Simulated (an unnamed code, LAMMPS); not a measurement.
# Hybrid functionals on glassy 57SiO2-27Al2O3-16BaO (mol %) (149 atoms), part 2 of 3

Wanted: a ladder of functionals for glassy 57SiO2-27Al2O3-16BaO (mol %) (149 atoms) at one geometry.

unnamed code; Kohn-Sham DFT, PBE, PAW (set soft_2), plane waves.

The cell: 25 Si, 24 Al, 7 Ba and 93 O. The quench rate of 25 K/ps is orders of magnitude faster than experiment. The starting topology of bonds comes from the classical model. Sampling is at Γ alone, for a cell whose shortest periodic width is 12 Å. No spin–orbit coupling is included.

So far. Step 3 (Plane-wave single point): The r.m.s. force component of 1.3 eV/Å and the pressure of 9.4 GPa set the scale for the differences below.

## 4. Functional HSE06

HSE06 mixes in a quarter of exact exchange at short range, which counters self-interaction, at a higher cost.

This step: Kohn-Sham DFT, HSE06, PAW (set soft_2), plane waves (unnamed code).

Contents of input.yaml:

```yaml
crystal:
  lattice:
    - [12.0072, 0.0, 0.0]
    - [0.0, 12.0072, 0.0]
    - [0.0, 0.0, 12.0072]
  atoms:
    [... the 149 atom lines of step 3 ...]
kpoints:
  mp_grid: { grid: [1, 1, 1] }
hamiltonian:
  xc: hse06
scf:
  occupations: { method: fixed }
output:
  forces: true
  stress: true
  populations: true
  dos:
    method: { smearing: { sigma: 0.08 } }
    de: 0.1
    projected: { site_lists: { Al: [Al], Ba: [Ba], O: [O], Si: [Si] } }
  eigenvalues: true
```

Launch:

```console
dft run input.yaml --threads 4 --pin off --max-ram 8192MiB --backend cpu --events-out ev --progress --plain --runs-dir out
```

Numbers of over 12 decimals in the logs are rounded to 6 here.

What it wrote:

```text
Warning: output.stress: scf.convergence.dr2_threshold = 1e-7 eV (the SCF's general default) is looser than the 1.6e-9 eV advised for a printed stress (1e-10 eV for each atom of the cell: 149, of which 16 are counted). What an SCF threshold leaves in a stress goes as its square root, and in the free energy as the threshold itself, and one threshold admits the most on a small cell: [...]
Warning: output.stress: scf.exx.energy_threshold = 1e-6 eV is looser than the 1.6e-7 eV advised for a stress under a hybrid functional (1e-8 eV for each atom of the cell: 149, of which 16 are counted). Every SCF of the exchange loop can meet its threshold on dr2 while the loop round them stops early: [...]
[...]
davidson cushion auto → on  (no smearing: the cushion is to keep the highest requested band from converging to the state above it; pin scf.eigensolver.cushion to override)
Crystal: 149 atoms, lattice volume = 1731.112 Å³
Basis set: ecut = 420 eV, 33833 PW (Γ), exchange–correlation on 162×162×162 points (8 copies of the dense FFT grid, shifted against one another)
Bands: 549, of which v1, the nominal top of the filled ones, is band 400 counted from 1 (399 counted from 0)
Symmetry: 1 space group operations
[...]
k-points: 1
[...]
SCF iter   1: F=—  HF=-123383.649675 eV  |F-HF|=—  |Δ(HF+E_count)|=         —  Δρ=2.56e-3  dr2=1.08e-1  ethr=1.77e-3  ⟨swp⟩=13.0  Hψ=4178  notcnv=0  reapply=1
[...]
SCF iter   4: F=-123383.716475 eV  HF=-123383.716753 eV  |F-HF|=2.78e-4  |Δ(HF+E_count)|=   4.82e-3  Δρ=3.09e-4  dr2=1.15e-3  ethr=4.95e-7  ⟨swp⟩=4.0  Hψ=1686  notcnv=0
SCF 1 stopped early in 4 iterations: F = -123383.716475 eV  dr2 = 1.15e-3
[...]
Exchange kernel: α = 0.2500, screened, ω = 0.2079 Å⁻¹, Wigner–Seitz truncation, v(0) = 979.4632 eV·Å³, q-mesh 1×1×1, nearest image of the exchange supercell L = 12.01 Å, pair-density grid 60×60×60, without the augmentation charges, whose exchange is taken in its separable form (sized by the pseudopotential files, [...]
Frozen-core exchange: fock
SCF iter   1: F=—  HF=-123433.129035 eV  |F-HF|=—  |Δ(HF+E_count)|=         —  Δρ=7.12e-3  dr2=7.86e-1  ethr=1.43e-6  ⟨swp⟩=13.0  Hψ=3470  notcnv=0
[...]
iter 7 solved again at ethr=1.18e-9 eV; its pass at ethr=4.74e-8 eV (dr2=9.44e-6 eV) is discarded
SCF iter   7: F=-123433.100165 eV  HF=-123433.100173 eV  |F-HF|=8.38e-6  |Δ(HF+E_count)|=   1.14e-4  Δρ=2.90e-5  dr2=6.62e-5  ethr=1.18e-9  ⟨swp⟩=4.0  Hψ=2783  notcnv=0
SCF 2 stopped early in 7 iterations: F = -123433.100165 eV  dr2 = 6.62e-5
  Residual-converged pass: ⟨swp⟩=3.0  Hψ=1455  notcnv=0  max |occ|·‖R‖ = 5.1e-6 eV (tolerance 6.7e-6 eV)  dr2=6.61e-5  dr2_onsite=8.85e-7  max |Δocc| = 0.0e0
[...]
hybrid outer 1: dexx = +2.928e-1 eV, tail = 3.24e-4 eV
[...]
Frozen-core exchange: fock
SCF iter   1: F=—  HF=-123433.096655 eV  |F-HF|=—  |Δ(HF+E_count)|=         —  Δρ=2.80e-5  dr2=9.45e-6  ethr=2.02e-7  ⟨swp⟩=10.0  Hψ=1709  notcnv=0
[...]
SCF iter   5: F=-123433.096659 eV  HF=-123433.096659 eV  |F-HF|=5.68e-10  |Δ(HF+E_count)|=   2.75e-9  Δρ=3.64e-7  dr2=3.58e-9  ethr=6.57e-12 (applied; sched 1.46e-12)  ⟨swp⟩=3.0  Hψ=1284  notcnv=0
SCF 3 converged in 5 iterations: F = -123433.096659 eV  dr2 = 3.58e-9
[...]
hybrid outer 2: dexx = +3.003e-6 eV, tail = 4.39e-8 eV, Δε = 1.30e-3 eV (about 1.72e-5 eV left of the loop's levels), ΔF = 4.81e-3 eV/Å (tail 3.12e-4)
hybrid SCF converged: 2 outer / 12 inner (+4 warm-up), last move |dexx| = 3.00e-6 eV, tail = 4.39e-8 eV
Stability not checked: this state was not tested for a lower state beside it, because the functional holds exact exchange (a hybrid, or Hartree-Fock), whose exchange loop this test does not read (fock_operator; see scf.lower_state_search)
Free energy (F): -123433.096659 eV
Frozen-core exchange: fock
[...]
Internal energy: -123433.096659 eV  (E = F + TS)
E sigma→0 (E₀):  -123433.096659 eV
Fermi energy:    5.304939 eV
[...]
Σ components = -123433.096659   (vs F -123433.096659, Δ=0.00e0)
--- Forces (eV/Å), atoms counted from 1 ---
  atom   1  Si     2.61319020     1.04100235    -1.82669646
  atom   2  Si    -1.91697119     1.04851715     3.89453437
  atom   3  Si    -1.36094834    -0.64898962     0.96413449
  atom   4  Si    -0.87183536    -2.83815511    -3.03456633
[...]
atom 149  O     -0.46220533    -0.49917731     0.77926554
  max |Σ_I F_I| component: 6.87e-4 eV/Å
--- Stress (GPa, compression-positive) ---
        3.265053       1.039341      -1.572084
        1.039344       4.014624       1.392255
       -1.572084       1.392253       4.525849
  P = ⅓ Tr σ = 3.9352 GPa (39.352 kbar)
--- Band table (eV) ---
[...]
--- Löwdin populations: 149 sites ---
  site symbol       q [e]
     0     Si      2.1908
     1     Si      2.2620
     2     Si      2.2394
[...]
148      O      6.9065
  spilling = 0.011779 (of n_electrons = 800.000000)
```

Elapsed: 13 min, on 4 threads of Arm Neoverse V1, shared host; peak memory 6 GiB; 52 min of CPU time.

The program notes that the band table was not solved further than the SCF left it, it cut back its work space to fit the memory limit, the exchange threshold is loose for the stress and the SCF threshold is loose for the stress. Further notices: product built on unsolved table.

Forces differ from the reference by 161 meV/Å r.m.s., 12 % of their size; the pressure by -5.5 GPa and the gap by +1.7 eV. It took 13 min and 16 cycles; the reference's time can't be set against it, since the two runs asked for unlike analyses.

The run gave:

```yaml
free_energy: -123433.0967 eV
free_energy_per_atom: -828.4100 eV/atom
scf_cycles: 16
pressure: 3.935 GPa
r_m_s_force_component: 1.28 eV/Å
longest_force: 4.95 eV/Å
fermi_energy: 5.305 eV
spacing_of_highest_filled_and_lowest_empty_level: 5.187 eV
spilling_of_the_projection: 0.01178
```

Length of the force by element and coordination:

| element | coordination | atoms | mean length of the force (eV/Å) | spread | least | most |
| --- | --- | --- | --- | --- | --- | --- |
| Al | all | 24 | 2.07 | 0.787 | 0.757 | 4.04 |
| Al | 4 | 14 | 2.33 | 0.731 | 1.44 | 4.04 |
| Al | 5 | 9 | 1.83 | 0.684 | 1.04 | 3.10 |
| Al | 6 | 1 | 0.757 | 0 | 0.757 | 0.757 |
| Ba | all | 7 | 0.837 | 0.363 | 0.495 | 1.54 |
| Ba | 8 | 1 | 0.495 | 0 | 0.495 | 0.495 |
| Ba | 9 | 1 | 1.20 | 0 | 1.20 | 1.20 |
| Ba | 10 | 3 | 0.653 | 0.131 | 0.530 | 0.834 |
| Ba | 11 | 2 | 1.10 | 0.438 | 0.663 | 1.54 |
| O | all | 93 | 1.74 | 0.947 | 0.252 | 4.46 |
| O | 2 | 25 | 1.54 | 0.736 | 0.252 | 3.12 |
| O | 3 | 47 | 1.89 | 0.986 | 0.383 | 4.46 |
| O | 4 | 20 | 1.67 | 1.03 | 0.432 | 4.38 |
| O | 5 | 1 | 0.752 | 0 | 0.752 | 0.752 |
| Si | all | 25 | 2.85 | 1.30 | 0.484 | 4.95 |

Löwdin charges by element and coordination (they lack the spilled electrons, 0.063 e an atom on average):

| element | coordination | atoms | mean charge (e) | spread | least | most |
| --- | --- | --- | --- | --- | --- | --- |
| Al | all | 24 | 1.36 | 0.0396 | 1.27 | 1.44 |
| Al | 4 | 14 | 1.36 | 0.047 | 1.27 | 1.44 |
| Al | 5 | 9 | 1.36 | 0.027 | 1.31 | 1.40 |
| Al | 6 | 1 | 1.36 | 0 | 1.36 | 1.36 |
| Ba | all | 7 | 1.93 | 0.0286 | 1.89 | 1.98 |
| Ba | 8 | 1 | 1.92 | 0 | 1.92 | 1.92 |
| Ba | 9 | 1 | 1.98 | 0 | 1.98 | 1.98 |
| Ba | 10 | 3 | 1.91 | 0.0194 | 1.89 | 1.94 |
| Ba | 11 | 2 | 1.93 | 0.0197 | 1.91 | 1.95 |
| O | all | 93 | -0.871 | 0.0513 | -1.03 | -0.773 |
| O | 2 | 25 | -0.846 | 0.0391 | -0.932 | -0.792 |
| O | 3 | 47 | -0.877 | 0.0534 | -1.03 | -0.788 |
| O | 4 | 20 | -0.885 | 0.049 | -1.01 | -0.773 |
| O | 5 | 1 | -0.926 | 0 | -0.926 | -0.926 |
| Si | all | 25 | 1.77 | 0.038 | 1.66 | 1.85 |

Density of states as counts of states in windows of 1 eV (from the Fermi level), total and the larger projections:

| from (eV) | to (eV) | total | O p | Ba p |
| --- | --- | --- | --- | --- |
| -14 | -13 | 0.0 | 0.0 | 0.0 |
| -13 | -12 | 12.2 | 0.4 | 11.5 |
| -12 | -11 | 29.8 | 1.7 | 27.1 |
| -11 | -10 | 8.0 | 5.3 | 0.2 |
| -10 | -9 | 14.2 | 9.8 | 0.2 |
| -9 | -8 | 17.5 | 12.5 | 0.1 |
| -8 | -7 | 36.6 | 27.6 | 0.2 |
| -7 | -6 | 48.7 | 37.8 | 0.3 |
| -6 | -5 | 61.8 | 49.7 | 0.3 |
| -5 | -4 | 77.7 | 66.7 | 0.4 |
| -4 | -3 | 88.0 | 79.7 | 0.5 |
| -3 | -2 | 90.9 | 85.1 | 0.4 |
| -2 | -1 | 80.7 | 77.0 | 0.2 |
| -1 | 0 | 32.7 | 31.3 | 0.0 |
| 0 | 1 | 1.2 | 1.2 | 0.0 |
| 1 | 5 | 0.0 | 0.0 | 0.0 |

The curve was stored every 0.10 eV, coarse against its broadening of 0.08 eV, so these counts are rough.

With fixed occupations the program's Fermi level is the highest filled level; weight inside the gap is the broadening of levels at its edges.

Between -26 and -14 eV lie 186 more states.

The levels nearest the highest filled one (over half full), pooled over k-points and spins:

| level less the highest filled one (eV) | occupation |
| --- | --- |
| -0.560 | 2 |
| -0.448 | 2 |
| -0.418 | 2 |
| -0.351 | 2 |
| -0.211 | 2 |
| 0 | 2 |
| 5.19 | 0 |
| 5.77 | 0 |
| 6.01 | 0 |
| 6.18 | 0 |
| 6.33 | 0 |
| 6.42 | 0 |

## 5. Functional r2SCAN (500 eV)

The meta-GGA r2SCAN uses the kinetic energy density as well as the density and its gradient. Besides, the cutoff goes from 420 to 500 eV.

This step: Kohn-Sham DFT, r2SCAN, PAW (set soft_2), plane waves (unnamed code).

input.yaml: that of step 4 with these lines changed.

```diff
@@ -10,3 +10,3 @@
 hamiltonian:
-  xc: hse06
+  xc: r2scan
 scf:
```

What it wrote:

```text
[...]
Crystal: 149 atoms, lattice volume = 1731.112 Å³
Basis set: ecut = 500 eV, 43819 PW (Γ), exchange–correlation on 360×360×360 points (64 copies of the dense FFT grid, shifted against one another)
Bands: 549, of which v1, the nominal top of the filled ones, is band 400 counted from 1 (399 counted from 0)
Symmetry: 1 space group operations
[...]
k-points: 1
[...]
SCF iter   1: F=—  HF=-123771.523675 eV  |F-HF|=—  |Δ(HF+E_count)|=         —  Δρ=8.51e-3  dr2=1.36e0  dr2_τ=1.14e1  ethr=1.77e-3  ⟨swp⟩=5.0  Hψ=2097  notcnv=0  defer=146
[...]
SCF iter   8: F=—  HF=-123776.341291 eV  |F-HF|=—  |Δ(HF+E_count)|=   9.78e-7  Δρ=5.39e-6  dr2=4.74e-7  dr2_τ=4.90e-8  ethr=3.70e-10  ⟨swp⟩=2.0  Hψ=804  notcnv=0  defer=146
SCF iter   9: F=-123776.341291 eV  HF=-123776.341291 eV  |F-HF|=1.53e-8  |Δ(HF+E_count)|=   1.96e-8  Δρ=1.84e-6  dr2=4.82e-8  dr2_τ=7.73e-9  ethr=1.25e-11  ⟨swp⟩=22.0  Hψ=4522  notcnv=0
SCF 1 converged in 9 iterations: F = -123776.341291 eV  dr2 = 4.82e-8
[...]
SCF converged after 9 iterations
Free energy (F): -123776.341291 eV
[...]
Internal energy: -123776.341291 eV  (E = F + TS)
E sigma→0 (E₀):  -123776.341291 eV
Fermi energy:    6.160183 eV
[...]
Σ components = -123776.341291   (vs F -123776.341291, Δ=0.00e0)
--- Forces (eV/Å), atoms counted from 1 ---
  atom   1  Si     2.59761534     1.03670264    -1.82521070
  atom   2  Si    -1.96606949     1.07800938     3.82842526
  atom   3  Si    -1.35754190    -0.70272835     1.00283904
  atom   4  Si    -0.85945364    -2.83406537    -3.02460079
[...]
atom 149  O     -0.43883448    -0.50623402     0.77651640
  max |Σ_I F_I| component: 4.95e-5 eV/Å
--- Stress (GPa, compression-positive) ---
        3.495238       1.004848      -1.600781
        1.004854       4.248968       1.394438
       -1.600811       1.394436       4.757691
  P = ⅓ Tr σ = 4.1673 GPa (41.673 kbar)
--- Band table (eV) ---
[...]
--- Löwdin populations: 149 sites ---
  site symbol       q [e]
     0     Si      2.1862
     1     Si      2.2560
     2     Si      2.2328
[...]
148      O      6.9099
  spilling = 0.011763 (of n_electrons = 800.000000)
```

Wall time 100 s (4 threads); peak memory 5.2 GiB.

Forces differ from the reference by 133 meV/Å r.m.s., 10 % of their size; the pressure by -5.3 GPa and the gap by +0.64 eV. It took 100 s and 9 cycles; the reference's time can't be set against it, since the two runs asked for unlike analyses.

## 6. Functional LDA

LDA has no gradient correction and tends to overbind.

This step: Kohn-Sham DFT, LDA, PAW (set soft_2), plane waves (unnamed code).

input.yaml: that of step 5 with these lines changed.

```diff
@@ -10,3 +10,3 @@
 hamiltonian:
-  xc: r2scan
+  xc: lda
 scf:
```

What it wrote:

```text
[...]
Crystal: 149 atoms, lattice volume = 1731.112 Å³
Basis set: ecut = 420 eV, 33833 PW (Γ)
Bands: 549, of which v1, the nominal top of the filled ones, is band 400 counted from 1 (399 counted from 0)
Symmetry: 1 space group operations
[...]
k-points: 1
[...]
SCF iter   1: F=—  HF=-119809.354584 eV  |F-HF|=—  |Δ(HF+E_count)|=         —  Δρ=1.45e-2  dr2=3.31e0  ethr=1.77e-3  ⟨swp⟩=5.0  Hψ=2129  notcnv=0  defer=147
[...]
SCF iter   9: F=—  HF=-119808.367214 eV  |F-HF|=—  |Δ(HF+E_count)|=   3.35e-8  Δρ=3.76e-6  dr2=1.99e-7  ethr=9.81e-11  ⟨swp⟩=2.0  Hψ=797  notcnv=0  defer=145
SCF iter  10: F=-119808.367214 eV  HF=-119808.367214 eV  |F-HF|=1.31e-10  |Δ(HF+E_count)|=   2.46e-8  Δρ=8.41e-7  dr2=1.52e-8  ethr=1.25e-11  ⟨swp⟩=20.0  Hψ=4448  notcnv=0
SCF 1 converged in 10 iterations: F = -119808.367214 eV  dr2 = 1.52e-8
[...]
SCF converged after 10 iterations
Free energy (F): -119808.367214 eV
[...]
Internal energy: -119808.367214 eV  (E = F + TS)
E sigma→0 (E₀):  -119808.367214 eV
Fermi energy:    6.150306 eV
[...]
Σ components = -119808.367214   (vs F -119808.367214, Δ=0.00e0)
--- Forces (eV/Å), atoms counted from 1 ---
  atom   1  Si     2.52065448     1.02138051    -1.79723713
  atom   2  Si    -1.93749606     1.10408703     3.71645610
  atom   3  Si    -1.32330665    -0.72015105     0.97984326
  atom   4  Si    -0.82283757    -2.76715665    -2.96679006
[...]
atom 149  O     -0.45323717    -0.48021128     0.76716327
  max |Σ_I F_I| component: 3.11e-4 eV/Å
--- Stress (GPa, compression-positive) ---
       -0.121703       0.887756      -1.472480
        0.887756       0.457126       1.265257
       -1.472480       1.265257       1.065582
  P = ⅓ Tr σ = 0.4670 GPa (4.670 kbar)
--- Band table (eV) ---
[...]
--- Löwdin populations: 149 sites ---
  site symbol       q [e]
     0     Si      2.2956
     1     Si      2.3624
     2     Si      2.3434
[...]
148      O      6.8481
  spilling = 0.012141 (of n_electrons = 800.000000)
```

Run time: 52 s. Hardware: 4 threads; peak memory 2.5 GiB; 3.4 min of CPU time.

Forces differ from the reference by 142 meV/Å r.m.s., 11 % of their size; the pressure by -9.0 GPa and the gap by -0.13 eV.

## 7. Functional PBEsol

PBEsol restores the gradient expansion of exchange for slowly varying densities and usually gives shorter bonds in solids than PBE.

This step: Kohn-Sham DFT, PBEsol, PAW (set soft_2), plane waves (unnamed code).

input.yaml: that of step 6 with these lines changed.

```diff
@@ -10,3 +10,3 @@
 hamiltonian:
-  xc: lda
+  xc: pbesol
 scf:
```

What it wrote:

```text
[...]
Crystal: 149 atoms, lattice volume = 1731.112 Å³
Basis set: ecut = 420 eV, 33833 PW (Γ), exchange–correlation on 162×162×162 points (8 copies of the dense FFT grid, shifted against one another)
Bands: 549, of which v1, the nominal top of the filled ones, is band 400 counted from 1 (399 counted from 0)
Symmetry: 1 space group operations
[...]
k-points: 1
[...]
SCF iter   1: F=—  HF=-121499.303929 eV  |F-HF|=—  |Δ(HF+E_count)|=         —  Δρ=1.29e-2  dr2=2.29e0  ethr=1.77e-3  ⟨swp⟩=5.0  Hψ=2095  notcnv=0  defer=147
[...]
SCF iter   9: F=—  HF=-121498.634994 eV  |F-HF|=—  |Δ(HF+E_count)|=   2.90e-7  Δρ=3.11e-6  dr2=1.37e-7  ethr=1.25e-11  ⟨swp⟩=20.0  Hψ=4430  notcnv=0
SCF iter  10: F=-121498.634994 eV  HF=-121498.634994 eV  |F-HF|=6.64e-9  |Δ(HF+E_count)|=   1.35e-8  Δρ=7.31e-7  dr2=9.83e-9  ethr=1.25e-11  ⟨swp⟩=5.0  Hψ=1937  notcnv=0
SCF 1 converged in 10 iterations: F = -121498.634994 eV  dr2 = 9.83e-9
[...]
SCF converged after 10 iterations
Free energy (F): -121498.634994 eV
[...]
Internal energy: -121498.634994 eV  (E = F + TS)
E sigma→0 (E₀):  -121498.634994 eV
Fermi energy:    6.404639 eV
[...]
Σ components = -121498.634994   (vs F -121498.634994, Δ=0.00e0)
--- Forces (eV/Å), atoms counted from 1 ---
  atom   1  Si     2.59005803     1.04242617    -1.84467114
  atom   2  Si    -2.02939908     1.18718003     3.74946035
  atom   3  Si    -1.33694402    -0.79815161     0.96175956
  atom   4  Si    -0.82193269    -2.84925342    -3.01868654
[...]
atom 149  O     -0.36228210    -0.67179389     0.78404829
  max |Σ_I F_I| component: 2.95e-5 eV/Å
--- Stress (GPa, compression-positive) ---
        4.939207       0.820015      -1.453102
        0.820018       5.482332       1.225128
       -1.453103       1.225127       6.091632
  P = ⅓ Tr σ = 5.5044 GPa (55.044 kbar)
--- Band table (eV) ---
[...]
--- Löwdin populations: 149 sites ---
  site symbol       q [e]
     0     Si      2.2783
     1     Si      2.3475
     2     Si      2.3278
[...]
148      O      6.8587
  spilling = 0.012073 (of n_electrons = 800.000000)
```

It took 56 s on 4 threads; peak memory 2.7 GiB.

Forces differ from the reference by 40 meV/Å r.m.s., 3.0 % of their size; the pressure by -3.9 GPa and the gap by -0.092 eV.

## 8. The ladder side by side

Each row is set against the plane-wave reference (Kohn-Sham DFT, PBE, PAW (set soft_2), plane waves; r.m.s. force component 1.33 eV/Å). Times are for 4 threads of Arm Neoverse V1, shared host. The reference's time includes grids, which some other runs skip.

| run | Δ force, r.m.s. (meV/Å) | share of r.m.s. force (%) | Δ pressure (GPa) | Δ gap (eV) | cycles | time | host memory (GiB) |
| --- | --- | --- | --- | --- | --- | --- | --- |
| reference | - | - | - | - | 9 | 58 s | 2.7 |
| functional HSE06 | 161 | 12.2 | -5.50 | 1.70 | 16 | 13 min | 6.0 |
| functional r2SCAN (500 eV) | 133 | 10.0 | -5.27 | 0.636 | 9 | 100 s | 5.2 |
| functional LDA | 142 | 10.7 | -8.97 | -0.132 | 10 | 52 s | 2.5 |
| functional PBEsol | 39.8 | 3.00 | -3.93 | -0.0925 | 10 | 56 s | 2.7 |

[end of part 2 of 3]

[Logs are printed without paths, hosts, clocks, repeated set-up lines and the standing remarks that a program may print on its own settings, such as how far it seeks lower states.]

[Hosts, paths, dates, database ids (printed as entryN), source tags and the programs' standing remarks are cut or masked in the printed files.]
